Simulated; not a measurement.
# Stack of 1T-ZrO2 under honeycomb GeC, upper layer turned by 180° in a perpendicular field, part 2 of 3

Aim: how the stack of 1T-ZrO2 under honeycomb GeC, upper layer turned by 180° screens a field along its normal, and what the field does to its bands. A positive field points along +c.

Plane-wave DFT, LDA, built-in PAW (the session's first sound run).

So far. Step 2 (Relaxing the slab): The lattice constant a goes from 3.255 to 3.211 Å.

## Step 3: Single point, field 0

A sawtooth potential applies the field, turning back in the middle of the vacuum. With the dipole correction the typed value is the field outside the slab. The induced dipole is small, so the SCF threshold is tight.

The cell differs from the one that the last finished run ended in (c 42.191 → 23.058 Å).

Contents of input.yaml:

```yaml
crystal:
  lattice:
    - [3.2111184395, 0.0, 0.0]
    - [-1.6055592197, 2.7809101431, 0.0]
    - [0.0, 0.0, 23.0580813798]
  atoms:
    - { symbol: O, position: [0.6666666667, 0.3333333333, 0.3903186849] }
    - { symbol: Zr, position: [0.0, 0.0, 0.4317830099] }
    - { symbol: O, position: [0.3333333333, 0.6666666667, 0.4732537767] }
    - { symbol: C, position: [0.6666666667, 0.3333333333, 0.6096813151] }
    - { symbol: Ge, position: [0.0, 0.0, 0.6093236432] }
kpoints:
  mp_grid: { grid: [18, 18, 1] }
  band_path:
    path: [[0, 0, 0], [0.5, 0, 0], [0.33333333, 0.33333333, 0], [0, 0, 0]]
    npoints: 16
hamiltonian:
  xc: lda
scf:
  occupations: { method: fermi_dirac, width: 0.02585 }
  convergence: { dr2_threshold: 1.0e-10 }
efield:
  axis: 3
  dipole_correction: true
  ramp_position: 0.97
  ramp_width: 0.06
  amplitude: 0
output:
  dos: { projected: true, e_range: [-6, 5] }
  bader: true
  write_potential: true
  write_density: true
  volumetric_format: npy
  elf: true
```

On the command line:

```
$ dft run input.yaml --threads 4 --pin off --max-ram 6144MiB --backend cpu --events-out ev --progress --plain --runs-dir out
```

Numbers of over 12 decimals in the logs are rounded to 6 here.

The program printed:

```text
[...]
Crystal: 5 atoms, lattice volume = 205.905 Å³
Basis set: ecut = 420 eV, 4085 PW (Γ)
Bands: 26, of which v1, the nominal top of the filled ones, is band 21 counted from 1 (20 counted from 0)
Symmetry: 6 space group operations
[...]
k-points: 37 of 324 (time reversal used)
[...]
SCF iter   1: F=—  HF=-9649.624300 eV  |F-HF|=—  |Δ(HF+E_count)|=         —  Δρ=9.28e-3  dr2=2.66e-1  ethr=1.77e-3  p=0.074 e·Å  D=6.49e-2 V/Å  ΔV_dip=-1.50 eV  dr2_dipole=3.40e-2  V_vac-E_F(+/−)=4.15/5.64 eV  ⟨swp⟩=9.4  Hψ=5266  notcnv=0
efield: sawtooth ramp at fractional position 0.9700 (set: `efield.ramp_position`, or a place that a band, a saddle search or an elastic batch's reference lends), width 0.0600; the density the first Hamiltonian is built on has a dipole p = 0.074 e·Å; the dipole correction subtracts the counter field D = 6.49e-2 V/Å, which shifts the + side's vacuum level by -1.50 eV against the − side's; the planar-averaged density in the ramp window peaks in size at 1.0e-5 e/Å³
[...]
SCF iter   2: F=—  HF=-9649.599863 eV  |F-HF|=—  |Δ(HF+E_count)|=   2.44e-2  Δρ=8.95e-3  dr2=2.30e-1  ethr=6.33e-4  p=-0.065 e·Å  D=-5.73e-2 V/Å  ΔV_dip=1.32 eV  dr2_dipole=3.99e-2  V_vac-E_F(+/−)=5.19/3.87 eV  ⟨swp⟩=3.0  Hψ=1991  notcnv=0  defer=37
[...]
SCF iter  12: F=-9649.541080 eV  HF=-9649.541080 eV  |F-HF|=5.46e-11  |Δ(HF+E_count)|=  3.11e-10  Δρ=1.76e-7  dr2=5.51e-11  ethr=1.00e-12  p=0.002 e·Å  D=1.99e-3 V/Å  ΔV_dip=-0.05 eV  dr2_dipole=4.76e-12  V_vac-E_F(+/−)=4.51/4.55 eV  ⟨swp⟩=11.9  Hψ=3164  notcnv=0
SCF 1 converged in 12 iterations: F = -9649.541080 eV  dr2 = 5.51e-11
[...]
NSCF: frozen V_eff on 49 k-points
efield: sawtooth ramp at fractional position 0.9700 (kept from the solve that this one continues, or follows in the run), width 0.0600; the density the first Hamiltonian is built on has a dipole p = 0.002 e·Å; the dipole correction subtracts the counter field D = 1.99e-3 V/Å, which shifts the + side's vacuum level by -0.05 eV against the − side's; the planar-averaged density in the ramp window peaks in size at 9.6e-6 e/Å³
[...]
SCF converged after 12 iterations
Free energy (F): -9649.541080 eV
[...]
Internal energy: -9649.541080 eV  (E = F + TS)
E sigma→0 (E₀):  -9649.541080 eV
Fermi energy:    0.337821 eV
Dipole field:    D = 0.001989 V/Å  (p = 0.002263 e·Å, saw-weighted, corrected)
Work function:   Φ+ = 4.5083 eV   Φ− = 4.5542 eV
Levels:          The Fermi level and band energies are counted from a zero that moves with the ramp; work functions are not
[...]
--- Band table (eV; the first three rows and the last of 37) ---
  k-point 0: bands = [... 17 lower, -3.5472, -3.5472, -1.3725, -1.3725, 1.3181, 1.3181, 2.4096, 3.0097, ... 1 higher]
  k-point 1: bands = [... 17 lower, -3.5937, -3.5248, -1.6885, -1.4614, 1.3330, 1.3948, 2.5223, 3.0875, ... 1 higher]
  k-point 2: bands = [... 17 lower, -3.7169, -3.4131, -2.4747, -1.7024, 1.3642, 1.6064, 2.7179, 3.2739, ... 1 higher]
  k-point 36: bands = [... 17 lower, -4.5018, -4.4762, -3.8197, -0.3044, 0.9839, 1.9999, 2.6795, 2.6973, ... 1 higher]
--- Bader charges: 5 sites ---
  site symbol  charge [e]  shift [e]
     0      O     -1.2568     0.0005
     1     Zr      2.5109     0.0010
     2      O     -1.2710     0.0005
     3      C     -1.3073     0.0182
     4     Ge      1.3243     0.0182
  estimated error of the sums over rays = 7.2e-4 e
```

Elapsed: 21 s, on 4 threads of Arm Neoverse V1, shared host; peak memory 0.61 GiB; 84 s of CPU time.

In the SCF lines HF is the Harris–Foulkes energy and dr2 the Hartree energy of the density residual, in eV; the loop may stop once dr2 is under the threshold and the program's other checks hold. Hψ counts applications of the Hamiltonian.

Numbers from this step:

| Property | Result |
| --- | --- |
| gap on the k-mesh | 1.288 eV |
| dipole along the normal | 0.002263 e·Å |
| gap along the path | 1.288 eV |
| smallest direct gap along the path | 1.288 eV |
| step between the vacuum levels | -0.04590 eV |
| ionisation energy, upper face | 5.150 eV |
| electron affinity, upper face | 3.862 eV |
| ionisation energy, lower face | 5.196 eV |
| gap, the smaller of path and mesh | 1.288 eV |

Running mean over a fixed 2.7 Å (it still follows the layers) of the planar mean; the ramp of the sawtooth is left out. Electron's electrostatic potential energy less the Fermi level against z:

z (Å), electron's electrostatic potential energy less the Fermi level (eV) and a bar from the least value:
```
        4        4.6 ##############################
        5        4.6 ##############################
        6        4.5 ##############################
        7        4.3 #############################
        8        0.0 ######################
        9       -8.2 ########
       10      -12.7 
       11       -7.6 #########
       12       -0.5 #####################
       13       -3.6 ################
       14       -6.1 ###########
       15       -4.1 ###############
       16        3.0 ###########################
       17        4.4 ##############################
       18        4.5 ##############################
       19        4.5 ##############################
       20        4.5 ##############################
```

The density of states has structure finer than the step of the table below, so its rows give means over 0.25 eV, whole bins alone (the curve runs from -6 to 2.63 eV). Peaks (eV: height): -4.900: 9.55, -4.810: 7.06, -3.820: 7.53, 1.110: 7.16, 1.750: 5.92, 1.940: 6.93, 2.490: 15.8.

Table of density of states by energy, zero at the Fermi level of the run, which the smearing sets inside the gap; means over each step:

energy (eV), density of states (states/eV a cell) and a bar:
```
    -5.75        2.1 ##########
    -5.50        1.7 ########
    -5.25        3.5 ################
    -5.00        5.6 ##########################
    -4.75        4.3 ####################
    -4.50        3.6 ################
    -4.25        2.0 #########
    -4.00        5.5 #########################
    -3.75        4.2 ###################
    -3.50        1.4 #######
    -3.25        1.2 #####
    -3.00        1.1 #####
    -2.75        1.0 #####
    -2.50        1.0 ####
    -2.25        0.9 ####
    -2.00        1.0 ####
    -1.75        0.9 ####
    -1.50        1.1 #####
    -1.25        0.7 ###
    -1.00        0.5 ##
    -0.75        0.3 #
    -0.50        0.0 
    -0.25        0.0 
     0.00        0.0 
     0.25        0.0 
     0.50        0.0 
     0.75        0.6 ###
     1.00        4.1 ###################
     1.25        3.1 ##############
     1.50        1.1 #####
     1.75        3.3 ###############
     2.00        4.0 ###################
     2.25        2.8 #############
     2.50        6.5 ##############################
```

Projected DOS per atom over height of the atomic layer and energy from the Fermi level. Layers: O Zr O GeC from below.

Values in states/eV, 22 rows by 4 columns, each cell a mean:
```
0.33 3.48 0.33 0.31
0.33 2.36 0.34 0.32
0.13 1.26 0.14 0.36
0.29 2.52 0.28 0.03
0.12 1.62 0.12 0.09
0.00 0.02 0.00 0.00
0.00 0.00 0.00 0.00
0.00 0.00 0.00 0.00
0.00 0.00 0.00 0.10
0.00 0.00 0.00 0.27
0.00 0.01 0.01 0.46
0.00 0.00 0.01 0.46
0.00 0.00 0.01 0.46
0.01 0.00 0.03 0.48
0.03 0.01 0.06 0.49
0.12 0.01 0.17 0.55
1.71 0.07 1.66 0.73
1.03 0.10 1.02 0.37
1.92 0.43 1.60 0.40
1.98 0.68 1.95 0.32
0.70 0.27 0.78 0.27
0.67 0.23 0.70 0.26
```
Columns: height of the atomic layer (Å) from 9 to 14.1 (not evenly spaced); rows upwards: energy from the Fermi level (eV) from -5.96 to 2.59.

The electronic bands at the labelled points (eV, zero at the Fermi level of the run, which the smearing sets inside the gap):

```
  point  band 18  band 19  band 20  band 21  band 22  band 23  band 24  band 25
      Γ    -3.88    -3.88    -1.71    -1.71     0.98     0.98     2.07     2.67
halfway    -4.43    -3.89    -3.20    -2.92     1.10     2.07     2.38     3.28
      M    -4.44    -4.11    -3.80    -1.41     0.93     1.66     2.07     2.81
halfway    -5.00    -4.80    -4.10    -1.12     0.92     1.71     2.11     2.62
      K    -4.84    -4.81    -4.16    -0.64     0.65     1.66     2.34     2.36
halfway    -4.91    -3.89    -3.70    -2.93     1.52     1.71     2.50     4.02
      Γ    -3.88    -3.88    -1.71    -1.71     0.98     0.98     2.07     2.67
```

Valence density in the ca plane at fractional y = 0.333, with atoms of O and C within 0.2 Å of it. It is the smooth field of the valence electrons, not physical close to the nuclei.

Ten steps, logarithmic in the rise over the least value, from '0' (0.0 e/Å³) to '9' (6.7 e/Å³), each cell a mean:
```
00000124554332210012355542100000000000000000
00000247986321100012466653100000000000000000
00000258996421100012467653100000000000000000
00000147885321110012466653100000000000000000
00000124554333211012345542100000000000000000
00000012334444321011244432100000000000000000
00000001234555431011234432100000000000000000
00000012334444321011344432100000000000000000
```
Columns run along c (16.0 Å, from fractional 0.26 to 0.96 of the cell), rows up along a (3.2 Å). Atoms in or near the plane, at fractional coordinates: O at (0.39, 0.67), C at (0.61, 0.67).

ELF in the ca plane at fractional y = 0.333, with atoms of O and C within 0.2 Å of it. It is the smooth field of the valence electrons, not physical close to the nuclei.

Ten even steps from '0' (0.00) to '9' (0.81), each cell a mean:
```
00001479973111220025899987521000000000000000
00012699898410000037985798641000000000000000
00013699579610000047961488742000000000000000
00002699998310100037986898631000000000000000
00001368863112320015789986421000000000000000
00000123212223652013455554210000000000000000
00000000013434663002333333210000000000000000
00000123322223552013555554310000000000000000
```
Columns run along c (16.0 Å, from fractional 0.26 to 0.96 of the cell), rows up along a (3.2 Å). Atoms in or near the plane, at fractional coordinates: O at (0.39, 0.67), C at (0.61, 0.67).

Electrostatic potential energy in the ca plane at fractional y = 0.333, with atoms of O and C within 0.2 Å of it. With pseudopotentials it is smooth inside the atoms' cores, unlike the true potential.

Ten even steps from '0' (-35 eV) to '9' (5 eV), each cell a mean:
```
99999998667778999999876689999999999999999999
99999983016888999999830169999999999999999999
99999970004889999999700059999999999999999999
99999993116888999999830279999999999999999999
99999998777778999999976789999999999999999999
99999999875567899999876789999999999999999999
99999999864357899999865678999999999999999999
99999999875567899999876789999999999999999999
```
Columns run along c (16.0 Å, from fractional 0.26 to 0.96 of the cell; values clipped at the 3rd and 97th percentile), rows up along a (3.2 Å). Atoms in or near the plane, at fractional coordinates: O at (0.39, 0.67), C at (0.61, 0.67).

The gap is 1.29 eV, with the valence edge 5.15 eV and the conduction edge 3.86 eV under the upper vacuum level.

## Step 4: Atoms held, field 0.03 V/Å

Changes to input.yaml since step 3:

```diff
@@ -26,6 +26,4 @@
   ramp_width: 0.06
-  amplitude: 0
+  amplitude: 0.03
 output:
-  dos: { projected: true, e_range: [-6, 5] }
-  bader: true
   write_potential: true
@@ -33,2 +31 @@
   volumetric_format: npy
-  elf: true
```

The program printed:

```text
[...]
Crystal: 5 atoms, lattice volume = 205.905 Å³
Basis set: ecut = 420 eV, 4085 PW (Γ)
Bands: 26, of which v1, the nominal top of the filled ones, is band 21 counted from 1 (20 counted from 0)
Symmetry: 6 space group operations
[...]
k-points: 37 of 324 (time reversal used)
[...]
k-point 0: bands = [... 17 lower, -3.5553, -3.5553, -1.3456, -1.3456, 1.3102, 1.3102, 2.4244, 3.0161, ... 1 higher]
  k-point 1: bands = [... 17 lower, -3.6018, -3.5154, -1.6616, -1.4344, 1.3251, 1.3870, 2.5331, 3.0991, ... 1 higher]
  k-point 2: bands = [... 17 lower, -3.7250, -3.4012, -2.4478, -1.6754, 1.3564, 1.5985, 2.7198, 3.2967, ... 1 higher]
  k-point 36: bands = [... 17 lower, -4.5054, -4.4886, -3.8278, -0.2773, 0.9847, 2.0182, 2.6715, 2.6895, ... 1 higher]
[key lines of the parts left out:]
SCF converged after 15 iterations
Free energy (F): -9649.541276 eV
Fermi energy:    0.351702 eV
Dipole field:    D = 0.009506 V/Å  (p = 0.010817 e·Å, saw-weighted, corrected)
```

The job ended after 11 s (4 threads; peak memory 0.59 GiB).

The dipole is 0.0108 e·Å, 0.00855 e·Å from its value without field, and the gap 1.262 eV.

## Step 5: Atoms held, field -0.03 V/Å

Changes to input.yaml since step 4:

```diff
@@ -26,3 +26,3 @@
   ramp_width: 0.06
-  amplitude: 0.03
+  amplitude: -0.03
 output:
```

The program printed:

```text
[...]
Crystal: 5 atoms, lattice volume = 205.905 Å³
Basis set: ecut = 420 eV, 4085 PW (Γ)
Bands: 26, of which v1, the nominal top of the filled ones, is band 21 counted from 1 (20 counted from 0)
Symmetry: 6 space group operations
[...]
k-points: 37 of 324 (time reversal used)
[...]
k-point 0: bands = [... 17 lower, -3.5391, -3.5391, -1.3996, -1.3996, 1.3260, 1.3260, 2.3929, 3.0043, ... 1 higher]
  k-point 1: bands = [... 17 lower, -3.5856, -3.5332, -1.7156, -1.4885, 1.3409, 1.4028, 2.5095, 3.0770, ... 1 higher]
  k-point 2: bands = [... 17 lower, -3.7087, -3.4242, -2.5017, -1.7295, 1.3721, 1.6143, 2.7145, 3.2518, ... 1 higher]
  k-point 36: bands = [... 17 lower, -4.4982, -4.4637, -3.8115, -0.3317, 0.9825, 1.9819, 2.6875, 2.7052, ... 1 higher]
[key lines of the parts left out:]
SCF converged after 15 iterations
Free energy (F): -9649.541141 eV
Fermi energy:    0.323621 eV
Dipole field:    D = -0.005526 V/Å  (p = -0.006288 e·Å, saw-weighted, corrected)
```

It took 11 s on 4 threads; peak memory 0.59 GiB.

The dipole is -0.00629 e·Å, -0.00855 e·Å from its value without field, and the gap 1.314 eV.

## Step 6: Single point, field 0.15 V/Å

Changes to input.yaml since step 5:

```diff
@@ -26,3 +26,3 @@
   ramp_width: 0.06
-  amplitude: -0.03
+  amplitude: 0.15
 output:
```

The program printed:

```text
[...]
Crystal: 5 atoms, lattice volume = 205.905 Å³
Basis set: ecut = 420 eV, 4085 PW (Γ)
Bands: 26, of which v1, the nominal top of the filled ones, is band 21 counted from 1 (20 counted from 0)
Symmetry: 6 space group operations
[...]
k-points: 37 of 324 (time reversal used)
[...]
k-point 0: bands = [... 17 lower, -3.5874, -3.5247, -1.2395, -1.2395, 1.2790, 1.2790, 2.4647, 3.0520, ... 1 higher]
  k-point 1: bands = [... 17 lower, -3.6339, -3.4691, -1.5555, -1.3283, 1.2939, 1.3558, 2.5569, 3.1558, ... 1 higher]
  k-point 2: bands = [... 17 lower, -3.7570, -3.3480, -2.3419, -1.5693, 1.3252, 1.5673, 2.7141, 3.3917, ... 1 higher]
  k-point 36: bands = [... 17 lower, -4.5382, -4.5196, -3.8599, -0.1706, 0.9838, 2.0944, 2.6396, 2.6586, ... 1 higher]
[key lines of the parts left out:]
SCF converged after 16 iterations
Free energy (F): -9649.544631 eV
Fermi energy:    0.404234 eV
Dipole field:    D = 0.039650 V/Å  (p = 0.045117 e·Å, saw-weighted, corrected)
```

Run time: 12 s. Hardware: 4 threads; peak memory 0.59 GiB.

The dipole is 0.0451 e·Å, 0.0429 e·Å from its value without field, and the gap 1.154 eV.

## Step 7: Single point, field 0.25 V/Å

Changes to input.yaml since step 6:

```diff
@@ -26,3 +26,3 @@
   ramp_width: 0.06
-  amplitude: 0.15
+  amplitude: 0.25
 output:
```

The program printed:

```text
[...]
Crystal: 5 atoms, lattice volume = 205.905 Å³
Basis set: ecut = 420 eV, 4085 PW (Γ)
Bands: 26, of which v1, the nominal top of the filled ones, is band 21 counted from 1 (20 counted from 0)
Symmetry: 6 space group operations
[...]
k-points: 37 of 324 (time reversal used)
[...]
k-point 0: bands = [... 17 lower, -3.6137, -3.4755, -1.1533, -1.1533, 1.2536, 1.2536, 2.4751, 3.0915, ... 1 higher]
  k-point 1: bands = [... 17 lower, -3.6602, -3.4225, -1.4693, -1.2422, 1.2685, 1.3303, 2.5556, 3.2108, ... 1 higher]
  k-point 2: bands = [... 17 lower, -3.7833, -3.2975, -2.2559, -1.4831, 1.2996, 1.5419, 2.6971, 3.4706, ... 1 higher]
  k-point 36: bands = [... 17 lower, -4.5789, -4.5308, -3.8860, -0.0839, 0.9787, 2.1606, 2.6135, 2.6333, ... 1 higher]
[key lines of the parts left out:]
SCF converged after 15 iterations
Free energy (F): -9649.550577 eV
Fermi energy:    0.444797 eV
Dipole field:    D = 0.064869 V/Å  (p = 0.073814 e·Å, saw-weighted, corrected)
```

The job ended after 11 s (4 threads; peak memory 0.59 GiB).

The dipole is 0.0738 e·Å, 0.0716 e·Å from its value without field, and the gap 1.063 eV.

## Step 8: Atoms held, field -0.25 V/Å

Changes to input.yaml since step 7:

```diff
@@ -26,4 +26,6 @@
   ramp_width: 0.06
-  amplitude: 0.25
+  amplitude: -0.25
 output:
+  dos: { projected: true, e_range: [-6, 5] }
+  bader: true
   write_potential: true
@@ -31 +33,2 @@
   volumetric_format: npy
+  elf: true
```

The program printed:

```text
[...]
Crystal: 5 atoms, lattice volume = 205.905 Å³
Basis set: ecut = 420 eV, 4085 PW (Γ)
Bands: 26, of which v1, the nominal top of the filled ones, is band 21 counted from 1 (20 counted from 0)
Symmetry: 6 space group operations
[...]
k-points: 37 of 324 (time reversal used)
[...]
k-point 36: bands = [... 17 lower, -4.4712, -4.3715, -3.7509, -0.5359, 0.9545, 1.8639, 2.7468, 2.7628, ... 1 higher]
--- Bader charges: 5 sites ---
  site symbol  charge [e]  shift [e]
     0      O     -1.2496     0.0005
     1     Zr      2.5115     0.0010
     2      O     -1.2751     0.0005
     3      C     -1.3097     0.0182
     4     Ge      1.3230     0.0182
  estimated error of the sums over rays = 6.3e-4 e
[key lines of the parts left out:]
SCF converged after 15 iterations
Free energy (F): -9649.549409 eV
Fermi energy:    0.208136 eV
Dipole field:    D = -0.060499 V/Å  (p = -0.068842 e·Å, saw-weighted, corrected)
```

Run time: 24 s. Hardware: 4 threads; peak memory 0.6 GiB.

The dipole is -0.0688 e·Å, -0.0711 e·Å from its value without field, and the gap 1.490 eV.

(Continued in part 3 of 3.)

[Logs are printed without paths, hosts, clocks, repeated set-up lines and the standing remarks that a program may print on its own settings, such as how far it seeks lower states.]

[Hosts, paths, dates, database ids (printed as entryN), source tags and the programs' standing remarks are cut or masked in the printed files.]

[Maps of the electrostatic potential energy from the program leave out the sawtooth potential of an applied field or a dipole correction, so their vacuum need not be flat; planar profiles and work functions include it.]
